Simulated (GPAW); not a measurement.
# Screening of a field by honeycomb PAs monolayer

Wanted: the out-of-plane polarisability of honeycomb PAs monolayer.

Calculated with GPAW 26.7.0; GPAW, PAW setups; layer in a repeated cell with vacuum, relaxation of atoms and in-plane cell, in the first sound run; inputs show where later runs differ.

**1. Starting point**

The cell holds 2 atoms: 1 As and 1 P. Its edges and angles: a = 3.440 Å, b = 3.440 Å, c = 17.320 Å, α = 90.0°, β = 90.0°, γ = 120.0°. Vacuum lies along c.

**2. Relaxation**

The atoms are relaxed first, since the surface dipole, and with it the work function, follows the positions of the outer layers.

run.py reads:

```python
import json
import numpy as np
from ase import Atoms
from ase.filters import FrechetCellFilter
from ase.optimize import BFGS
from gpaw import GPAW, PW

slab = Atoms(
    ['As', 'P'],
    positions=[
        [1.72000, 0.99304, 8.00000],
        [-0.00000, 1.98608, 9.32000]],
    cell=[[3.44, 0.0, 0.0], [-1.72, 2.97913, 0.0], [0.0, 0.0, 17.32]],
    pbc=[True, True, True])

slab.calc = GPAW(mode=PW(600), xc='PBE', kpts={'size': (9, 9, 1), 'gamma': True},
                 occupations={'name': 'fermi-dirac', 'width': 0.05}, nbands='160%',
                 convergence={'density': 1e-05}, maxiter=200,
                 symmetry={'tolerance': 1e-3}, txt='slab.txt')
result = {}
# The in-plane cell is free; stress needs a cell that repeats along all three vectors
path = []
opt = BFGS(FrechetCellFilter(slab, mask=[1, 1, 0, 0, 0, 1]), maxstep=0.2)
opt.attach(lambda: path.append((slab.get_potential_energy(), slab.positions.tolist(), slab.get_forces().tolist())))
result['relaxed'] = bool(opt.run(fmax=0.02, steps=45))
result['path'] = path
result['cell'] = slab.cell.tolist()
print('in-plane lattice', slab.cell.cellpar().round(4)[[0, 1, 5]])
energy = slab.get_potential_energy()
fermi = slab.calc.get_fermi_level()
v = slab.calc.get_electrostatic_potential().mean((0, 1)) - fermi
n = slab.calc.get_pseudo_density().mean((0, 1))
L = slab.cell[2, 2]
z = np.arange(len(v)) * L / len(v)
low, high = slab.positions[:, 2].min(), slab.positions[:, 2].max()
below, above = np.interp([low - 5.8, high + 5.8], z, v)
slopes = [np.interp(x, z, np.gradient(v, z)) for x in (low - 5.8, high + 5.8)]
eps = np.array([[slab.calc.get_eigenvalues(k, s) for k in range(len(slab.calc.get_ibz_k_points()))]
                for s in range(slab.calc.get_number_of_spins())]) - fermi
top, bottom = eps[eps < 0].max(), eps[eps > 0].min()
dipole = slab.get_dipole_moment()[2]
print(f'energy {energy:.4f} eV, Fermi level {fermi:.4f} eV, dipole {dipole:.5f} e A')
print(f'potential 5.8 A off the faces, from the Fermi level: lower {below:.4f} eV, upper {above:.4f} eV')
print(f'slope of the potential there: lower {slopes[0]:.5f}, upper {slopes[1]:.5f} eV/A')
print(f'nearest levels on the mesh: {top:.4f} and {bottom:.4f} eV')
print('magnetic moment', round(slab.get_magnetic_moment(), 3))
result.update(energy=energy, fermi=fermi, dipole=dipole, below=below, above=above, slopes=slopes, edges=[top, bottom],
              z=z.tolist(), v=v.tolist(), n=n.tolist(), positions=slab.positions.tolist(),
              forces=slab.get_forces(apply_constraint=False).tolist(), moments=slab.get_magnetic_moments().tolist())
json.dump(result, open('result.json', 'w'))
```

Run with:

```bash
$ OMP_NUM_THREADS=1 OPENBLAS_NUM_THREADS=1 python run.py
```

The program printed:

```text
Step          Energy          fmax
BFGS:    0       -9.894842        0.144852
BFGS:    1       -9.895583        0.108375
BFGS:    2       -9.896277        0.044456
BFGS:    3       -9.896375        0.042308
BFGS:    4       -9.896506        0.012606
in-plane lattice [  3.4581   3.4581 120.    ]
energy -9.8965 eV, Fermi level -2.3192 eV, dipole -0.03647 e A
potential 5.8 A off the faces, from the Fermi level: lower 4.8204 eV, upper 4.9822 eV
slope of the potential there: lower -0.03679, upper -0.03679 eV/A
nearest levels on the mesh: -0.8973 and 0.9390 eV
magnetic moment 0.0
```

Elapsed: 32 s, on 1 thread of Arm Neoverse V2, shared host; peak memory 0.24 GiB.

Numbers from this step:

| Item | Value |
| --- | --- |
| dipole along the normal | -0.03647 e·Å |
| levels nearest the Fermi level on the mesh | -0.8973, 0.9390 eV from the Fermi level |

Table of electrostatic potential energy of an electron (without an applied field's), less the Fermi level, planar mean by z:

| z (Å) | electrostatic potential energy of an electron (without an applied field's), less the Fermi level, planar mean (eV) |
| --- | --- |
| 0 | 4.90 |
| 1 | 4.86 |
| 2 | 4.83 |
| 3 | 4.79 |
| 4 | 4.75 |
| 5 | 4.70 |
| 6 | 4.49 |
| 7 | 1.75 |
| 8 | -15.9 |
| 9 | -10.7 |
| 10 | -0.811 |
| 11 | 4.77 |
| 12 | 5.07 |
| 13 | 5.06 |
| 14 | 5.02 |
| 15 | 4.99 |
| 16 | 4.95 |
| 17 | 4.91 |

The pseudo valence density, planar mean by z:

| z (Å) | pseudo valence density, planar mean (e/Å³) |
| --- | --- |
| 4 | 3.6e-5 |
| 5 | 5.1e-4 |
| 6 | 0.00772 |
| 7 | 0.115 |
| 8 | 0.183 |
| 9 | 0.369 |
| 10 | 0.197 |
| 11 | 0.0166 |
| 12 | 9.6e-4 |
| 13 | 6.2e-5 |
| 14 | 3.7e-6 |

The relaxation lowered the energy of the cell by 0.00166 eV (energies extrapolated to zero smearing; the optimiser's log prints free energies). The largest force left on a free atom is 0.013 eV/Å.

**3. The slab's potential**

With the geometry fixed, the planar mean of the potential gives the vacuum level on each side.

This step: GPAW, PAW setups; slab in vacuum (GPAW 26.7.0).

Changes to run.py since step 2:

```diff
@@ -3,4 +3,2 @@
 from ase import Atoms
-from ase.filters import FrechetCellFilter
-from ase.optimize import BFGS
 from gpaw import GPAW, PW
@@ -10,20 +8,13 @@
     positions=[
-        [1.72000, 0.99304, 8.00000],
-        [-0.00000, 1.98608, 9.32000]],
-    cell=[[3.44, 0.0, 0.0], [-1.72, 2.97913, 0.0], [0.0, 0.0, 17.32]],
-    pbc=[True, True, True])
+        [1.72905, 0.99826, 8.00000],
+        [0.00000, 1.99653, 9.32325]],
+    cell=[[3.4581, 0.0, 0.0], [-1.72905, 2.9948, 0.0], [0.0, 0.0, 17.3232]],
+    pbc=[True, True, False])
 
-slab.calc = GPAW(mode=PW(600), xc='PBE', kpts={'size': (9, 9, 1), 'gamma': True},
+slab.calc = GPAW(mode=PW(400), xc='PBE', kpts={'size': (9, 9, 1), 'gamma': True},
                  occupations={'name': 'fermi-dirac', 'width': 0.05}, nbands='160%',
                  convergence={'density': 1e-05}, maxiter=200,
+                 poissonsolver={'dipolelayer': 'xy'},
                  symmetry={'tolerance': 1e-3}, txt='slab.txt')
 result = {}
-# The in-plane cell is free; stress needs a cell that repeats along all three vectors
-path = []
-opt = BFGS(FrechetCellFilter(slab, mask=[1, 1, 0, 0, 0, 1]), maxstep=0.2)
-opt.attach(lambda: path.append((slab.get_potential_energy(), slab.positions.tolist(), slab.get_forces().tolist())))
-result['relaxed'] = bool(opt.run(fmax=0.02, steps=45))
-result['path'] = path
-result['cell'] = slab.cell.tolist()
-print('in-plane lattice', slab.cell.cellpar().round(4)[[0, 1, 5]])
 energy = slab.get_potential_energy()
```

The program printed:

```text
energy -9.8941 eV, Fermi level -2.3177 eV, dipole -0.02833 e A
potential 5.8 A off the faces, from the Fermi level: lower 4.6524 eV, upper 5.1472 eV
slope of the potential there: lower -0.00001, upper -0.00000 eV/A
nearest levels on the mesh: -0.9006 and 0.9355 eV
magnetic moment 0.0
```

The job ended after 4.4 s (1 thread; peak memory 0.16 GiB).

This step gave:

```
dipole along the normal                    : -0.02833 e·Å
levels nearest the Fermi level on the mesh : -0.9006, 0.9355 eV from the Fermi level
upper work function                        : 5.147 eV
lower work function                        : 4.652 eV
upper ionisation energy                    : 6.048 eV
```

Electrostatic potential energy of an electron (without an applied field's), less the Fermi level, planar mean against z:

| z (Å) | electrostatic potential energy of an electron (without an applied field's), less the Fermi level, planar mean (eV) |
| --- | --- |
| 0.0 | 4.90 |
| 0.5 | 4.65 |
| 1.0 | 4.65 |
| 1.5 | 4.65 |
| 2.0 | 4.65 |
| 2.5 | 4.65 |
| 3.0 | 4.65 |
| 3.5 | 4.65 |
| 4.0 | 4.65 |
| 4.5 | 4.65 |
| 5.0 | 4.64 |
| 5.5 | 4.60 |
| 6.0 | 4.46 |
| 6.5 | 3.91 |
| 7.0 | 1.74 |
| 7.5 | -5.81 |
| 8.0 | -15.9 |
| 8.5 | -9.08 |
| 9.0 | -10.6 |
| 9.5 | -11.8 |
| 10.0 | -0.865 |
| 10.5 | 3.64 |
| 11.0 | 4.78 |
| 11.5 | 5.06 |
| 12.0 | 5.13 |
| 12.5 | 5.14 |
| 13.0 | 5.15 |
| 13.5 | 5.15 |
| 14.0 | 5.15 |
| 14.5 | 5.15 |
| 15.0 | 5.15 |
| 15.5 | 5.15 |
| 16.0 | 5.15 |
| 16.5 | 5.15 |
| 17.0 | 5.11 |

Pseudo valence density, planar mean against z:

| z (Å) | pseudo valence density, planar mean (e/Å³) |
| --- | --- |
| 0.00 | -1.7e-6 |
| 0.43 | -1.7e-6 |
| 0.87 | -1.8e-6 |
| 1.30 | -1.8e-6 |
| 1.95 | 2.1e-6 |
| 2.38 | 2.5e-6 |
| 2.82 | 3.6e-6 |
| 3.25 | 7.0e-6 |
| 3.68 | 1.8e-5 |
| 4.11 | 5.1e-5 |
| 4.55 | 1.6e-4 |
| 4.98 | 4.9e-4 |
| 5.63 | 0.00278 |
| 6.06 | 0.00917 |
| 6.50 | 0.0304 |
| 6.93 | 0.0948 |
| 7.36 | 0.236 |
| 7.80 | 0.212 |
| 8.23 | 0.287 |
| 8.88 | 0.399 |
| 9.31 | 0.272 |
| 9.74 | 0.260 |
| 10.18 | 0.143 |
| 10.61 | 0.0488 |
| 11.04 | 0.0144 |
| 11.48 | 0.00414 |
| 12.13 | 6.6e-4 |
| 12.56 | 2.0e-4 |
| 12.99 | 5.8e-5 |
| 13.43 | 1.7e-5 |
| 13.86 | 4.1e-6 |
| 14.29 | 0 |
| 14.72 | -9.4e-7 |
| 15.16 | -1.3e-6 |
| 15.81 | 1.6e-6 |
| 16.24 | 1.6e-6 |
| 16.67 | 1.7e-6 |
| 17.11 | 1.7e-6 |

The layer is gapped, so the Fermi level lies somewhere inside the gap, set by smearing and numerics, and these work functions are no property of the material; the band edges below the vacuum level are. The potential is flat to 9.0e-6 eV/Å where it is read, so the vacuum is wide enough.

**4. Field on**

A uniform field along the normal polarises the slab; the atoms stay fixed, so this is the electronic response alone.

Changes to run.py since step 3:

```diff
@@ -4,2 +4,3 @@
 from gpaw import GPAW, PW
+from gpaw.external import ConstantElectricField
 
@@ -17,2 +18,3 @@
                  poissonsolver={'dipolelayer': 'xy'},
+                 external=ConstantElectricField(-0.2, [0, 0, 1]),
                  symmetry={'tolerance': 1e-3}, txt='slab.txt')
```

The program printed:

```text
energy -9.9042 eV, Fermi level -2.3141 eV, dipole -0.07264 e A
potential 5.8 A off the faces, from the Fermi level: lower 4.2599 eV, upper 5.5291 eV
slope of the potential there: lower 0.00000, upper 0.00001 eV/A
nearest levels on the mesh: -0.8987 and 0.9394 eV
magnetic moment 0.0
```

It took 12 s on 1 thread; peak memory 0.19 GiB.

Numbers from this step:

| Item | Value |
| --- | --- |
| dipole along the normal | -0.07264 e·Å |
| levels nearest the Fermi level on the mesh | -0.8987, 0.9394 eV from the Fermi level |
| potential below the slab, the applied field's own ramp left out | 4.260 eV from the Fermi level |
| potential above the slab, the applied field's own ramp left out | 5.529 eV from the Fermi level |

Table of electrostatic potential energy of an electron (without an applied field's), less the Fermi level, planar mean by z:

z (Å), electrostatic potential energy of an electron (without an applied field's), less the Fermi level, planar mean (eV) and a bar from the least value:
```
      0.0        4.9 #############################
      0.5        4.3 ############################
      1.0        4.3 ############################
      1.5        4.3 ############################
      2.0        4.3 ############################
      2.5        4.3 ############################
      3.0        4.3 ############################
      3.5        4.3 ############################
      4.0        4.3 ############################
      4.5        4.3 ############################
      5.0        4.2 ############################
      5.5        4.2 ############################
      6.0        4.1 ############################
      6.5        3.6 ###########################
      7.0        1.4 ########################
      7.5       -6.0 ##############
      8.0      -16.0 
      8.5       -9.1 ##########
      9.0      -10.6 ########
      9.5      -11.7 ######
     10.0       -0.6 #####################
     10.5        4.0 ############################
     11.0        5.1 #############################
     11.5        5.4 ##############################
     12.0        5.5 ##############################
     12.5        5.5 ##############################
     13.0        5.5 ##############################
     13.5        5.5 ##############################
     14.0        5.5 ##############################
     14.5        5.5 ##############################
     15.0        5.5 ##############################
     15.5        5.5 ##############################
     16.0        5.5 ##############################
     16.5        5.5 ##############################
     17.0        5.4 ##############################
```

The dipole is now -0.0726 e Å, against -0.028 in the run without a field.

**5. In a field**

Changes to run.py since step 4:

```diff
@@ -18,3 +18,3 @@
                  poissonsolver={'dipolelayer': 'xy'},
-                 external=ConstantElectricField(-0.2, [0, 0, 1]),
+                 external=ConstantElectricField(-0.1, [0, 0, 1]),
                  symmetry={'tolerance': 1e-3}, txt='slab.txt')
```

The program printed:

```text
energy -9.8980 eV, Fermi level -2.3151 eV, dipole -0.05048 e A
potential 5.8 A off the faces, from the Fermi level: lower 4.4550 eV, upper 5.3371 eV
slope of the potential there: lower -0.00000, upper 0.00000 eV/A
nearest levels on the mesh: -0.8998 and 0.9374 eV
magnetic moment 0.0
```

Run time: 12 s. Hardware: 1 thread; peak memory 0.19 GiB.

Numbers from this step:

```
dipole along the normal                                         : -0.05048 e·Å
levels nearest the Fermi level on the mesh                      : -0.8998, 0.9374 eV from the Fermi level
potential below the slab, the applied field's own ramp left out : 4.455 eV from the Fermi level
potential above the slab, the applied field's own ramp left out : 5.337 eV from the Fermi level
```

Electrostatic potential energy of an electron (without an applied field's), less the Fermi level, planar mean against z:

| z (Å) | electrostatic potential energy of an electron (without an applied field's), less the Fermi level, planar mean (eV) |
| --- | --- |
| 0 | 4.90 |
| 1 | 4.46 |
| 2 | 4.46 |
| 3 | 4.45 |
| 4 | 4.45 |
| 5 | 4.44 |
| 6 | 4.27 |
| 7 | 1.59 |
| 8 | -16.0 |
| 9 | -10.6 |
| 10 | -0.738 |
| 11 | 4.96 |
| 12 | 5.31 |
| 13 | 5.34 |
| 14 | 5.34 |
| 15 | 5.34 |
| 16 | 5.34 |
| 17 | 5.26 |

The dipole is now -0.0505 e Å, against -0.028 in the run without a field.

**6. In a field**

Changes to run.py since step 5:

```diff
@@ -18,3 +18,3 @@
                  poissonsolver={'dipolelayer': 'xy'},
-                 external=ConstantElectricField(-0.1, [0, 0, 1]),
+                 external=ConstantElectricField(-0.05, [0, 0, 1]),
                  symmetry={'tolerance': 1e-3}, txt='slab.txt')
```

The program printed:

```text
energy -9.8958 eV, Fermi level -2.3210 eV, dipole -0.03940 e A
potential 5.8 A off the faces, from the Fermi level: lower 4.5582 eV, upper 5.2468 eV
slope of the potential there: lower -0.00001, upper -0.00000 eV/A
nearest levels on the mesh: -0.8954 and 0.9413 eV
magnetic moment 0.0
```

Run time: 12 s. Hardware: 1 thread; peak memory 0.19 GiB.

**7. In a field**

Changes to run.py since step 6:

```diff
@@ -18,3 +18,3 @@
                  poissonsolver={'dipolelayer': 'xy'},
-                 external=ConstantElectricField(-0.05, [0, 0, 1]),
+                 external=ConstantElectricField(0.05, [0, 0, 1]),
                  symmetry={'tolerance': 1e-3}, txt='slab.txt')
```

The program printed:

```text
energy -9.8930 eV, Fermi level -2.3263 eV, dipole -0.01723 e A
potential 5.8 A off the faces, from the Fermi level: lower 4.7586 eV, upper 5.0597 eV
slope of the potential there: lower -0.00001, upper -0.00001 eV/A
nearest levels on the mesh: -0.8942 and 0.9413 eV
magnetic moment 0.0
```

Elapsed: 12 s, on 1 thread; peak memory 0.19 GiB.

**8. Field on**

Changes to run.py since step 7:

```diff
@@ -18,3 +18,3 @@
                  poissonsolver={'dipolelayer': 'xy'},
-                 external=ConstantElectricField(0.05, [0, 0, 1]),
+                 external=ConstantElectricField(0.1, [0, 0, 1]),
                  symmetry={'tolerance': 1e-3}, txt='slab.txt')
```

The program printed:

```text
energy -9.8924 eV, Fermi level -2.3296 eV, dipole -0.00614 e A
potential 5.8 A off the faces, from the Fermi level: lower 4.8596 eV, upper 4.9669 eV
slope of the potential there: lower -0.00002, upper -0.00001 eV/A
nearest levels on the mesh: -0.8936 and 0.9414 eV
magnetic moment 0.0
```

It took 13 s on 1 thread; peak memory 0.19 GiB.

The dipole is now -0.00614 e Å, against -0.028 in the run without a field.

**9. Field on**

Changes to run.py since step 8:

```diff
@@ -18,3 +18,3 @@
                  poissonsolver={'dipolelayer': 'xy'},
-                 external=ConstantElectricField(0.1, [0, 0, 1]),
+                 external=ConstantElectricField(0.2, [0, 0, 1]),
                  symmetry={'tolerance': 1e-3}, txt='slab.txt')
```

The program printed:

```text
energy -9.8929 eV, Fermi level -2.3333 eV, dipole 0.01609 e A
potential 5.8 A off the faces, from the Fermi level: lower 5.0597 eV, upper 4.7786 eV
slope of the potential there: lower -0.00003, upper -0.00001 eV/A
nearest levels on the mesh: -0.8959 and 0.9378 eV
magnetic moment 0.0
```

It took 13 s on 1 thread; peak memory 0.19 GiB.

The dipole is now 0.0161 e Å, against -0.028 in the run without a field.

(Continued in part 2 of 2.)

[Logs are printed without paths, hosts, clocks, repeated set-up lines and the standing remarks that a program may print on its own settings, such as how far it seeks lower states.]

[Hosts, paths, dates, database ids (printed as entryN), source tags and the programs' standing remarks are cut or masked in the printed files.]
